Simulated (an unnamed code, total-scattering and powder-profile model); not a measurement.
# Reading a pair distribution function

The sample is crystalline Ti2GaSe4. G(r) = 4πr[ρ(r) − ρ₀] is calculated in real space: each pair gives a Gaussian of variance (Ui + Uj)(1 − δ₂/r² + Qbroad²r²) and weight bi bj/⟨b⟩², damped by exp(−(Qdamp r)²/2) and cut at Qmax. Settings: X-ray weights (bi = Z), Uiso Se 0.0033, Ga 0.0032, Ti 0.0042 Å², Qmax 20 Å⁻¹, Qdamp 0.04 Å⁻¹, Qbroad 0.02 Å⁻¹, δ₂ 2 Å², r up to 15.0 Å.

```text
 0.90  -0.51   1.00  -0.44   1.10  -0.63   1.20  -0.68
 1.30  -0.59   1.40  -0.79   1.50  -0.86   1.60  -0.73
 1.70  -0.95   1.80  -1.04   1.90  -0.86   2.00  -1.12
 2.10  -1.21   2.20  -0.94   2.30  -1.41   2.40  -0.87
 2.50   2.36   2.60   3.78   2.70   0.49   2.80  -1.85
 2.90   0.07   3.00   1.50   3.10   0.18   3.20  -1.25
 3.30  -2.03   3.40  -1.29   3.50   2.86   3.60   6.68
 3.70   4.72   3.80  -0.16   3.90  -2.05   4.00  -1.76
 4.10  -2.24   4.20  -2.25   4.30  -0.72   4.40   0.23
 4.50  -0.33   4.60  -0.57   4.70   0.09   4.80   0.05
 4.90  -1.02   5.00  -1.12   5.10   0.48   5.20   0.98
 5.30  -1.39   5.40  -3.36   5.50  -1.65   5.60   1.29
 5.70   2.06   5.80   1.53   5.90   0.84   6.00  -0.01
 6.10   1.21   6.20   4.36   6.30   3.89   6.40  -0.89
 6.50  -3.37   6.60  -2.19   6.70  -2.08   6.80  -3.05
 6.90  -2.31   7.00  -0.24   7.10   2.12   7.20   3.14
 7.30   0.58   7.40  -2.26   7.50  -0.60   7.60   2.09
 7.70   0.92   7.80  -1.40   7.90  -1.35   8.00   0.56
 8.10   3.15   8.20   4.07   8.30   1.53   8.40  -1.29
 8.50  -1.68   8.60  -1.48   8.70  -1.85   8.80  -2.58
 8.90  -3.76   9.00  -2.98   9.10   0.34   9.20   1.42
 9.30   0.23   9.40   2.03   9.50   5.05   9.60   4.35
 9.70   1.92   9.80   0.17   9.90  -1.76  10.00  -2.32
10.10  -1.00  10.20  -0.18  10.30   0.81  10.40   2.30
10.50   1.24  10.60  -0.69  10.70  -0.06  10.80  -0.10
10.90  -2.22  11.00  -2.16  11.10  -0.62  11.20  -1.05
11.30  -1.90  11.40  -2.30  11.50  -2.80  11.60  -1.01
11.70   1.64  11.80   1.16
```
(pairs of r in Å and G in Å⁻²)

Q: Which pairs make the first peaks, at what distances and how many?

| maximum (Å) | G (Å⁻²) | heaviest pairs near it |
| --- | --- | --- |
| 2.58 | 3.9 | Se–Ti 2.553 to 2.598 Å, 3 per Se on average |
| 2.99 | 1.5 | Se–Ga 2.979 to 3.031 Å, 1.5 per Se on average |
| 3.62 | 6.8 | Se–Se 3.582 to 3.731 Å, 9 per Se on average |

Weights bi bj/⟨b⟩² an atom pair: Se–Se 1.27, Se–Ga 1.16, Se–Ti 0.82, Ga–Ga 1.06, Ga–Ti 0.75, Ti–Ti 0.53.

Some elements scatter nearly alike (Se and Ga), so their split among the neighbours comes from the model, not from G(r).

Below the shortest distance G follows −4πρ₀r with ρ₀ = 0.0422 Å⁻³, a slope of -0.531 Å⁻³. The cut at Qmax adds ripples of period 2π/Qmax = 0.31 Å.

The structure:

Space group C2/m (no. 12), a = 16.0873 Å, b = 3.5883 Å, c = 6.2147 Å, β = 112.52°.

```csv
site,atom,x,y,z
4i,Se,0.8513,1/2,0.6849
4i,Se,0.6454,1/2,0.8142
2a,Ga,0,0,0
4i,Ti,0.7529,1/2,0.2470
```

A made-up structure: cell and coordinates come from a r2SCAN relaxation of a made-up starting structure.

Run time: 7.3 min on 4 threads of Arm Neoverse V2, shared host (unnamed code, cell relaxation, r2SCAN, Ti2GaSe4, 7 atoms, k-mesh 8×8×5, cutoff 500 eV).

[Logs are printed without paths, hosts, clocks, repeated set-up lines and the standing remarks that a program may print on its own settings, such as how far it seeks lower states.]

[A formula made up here can match a known compound.]
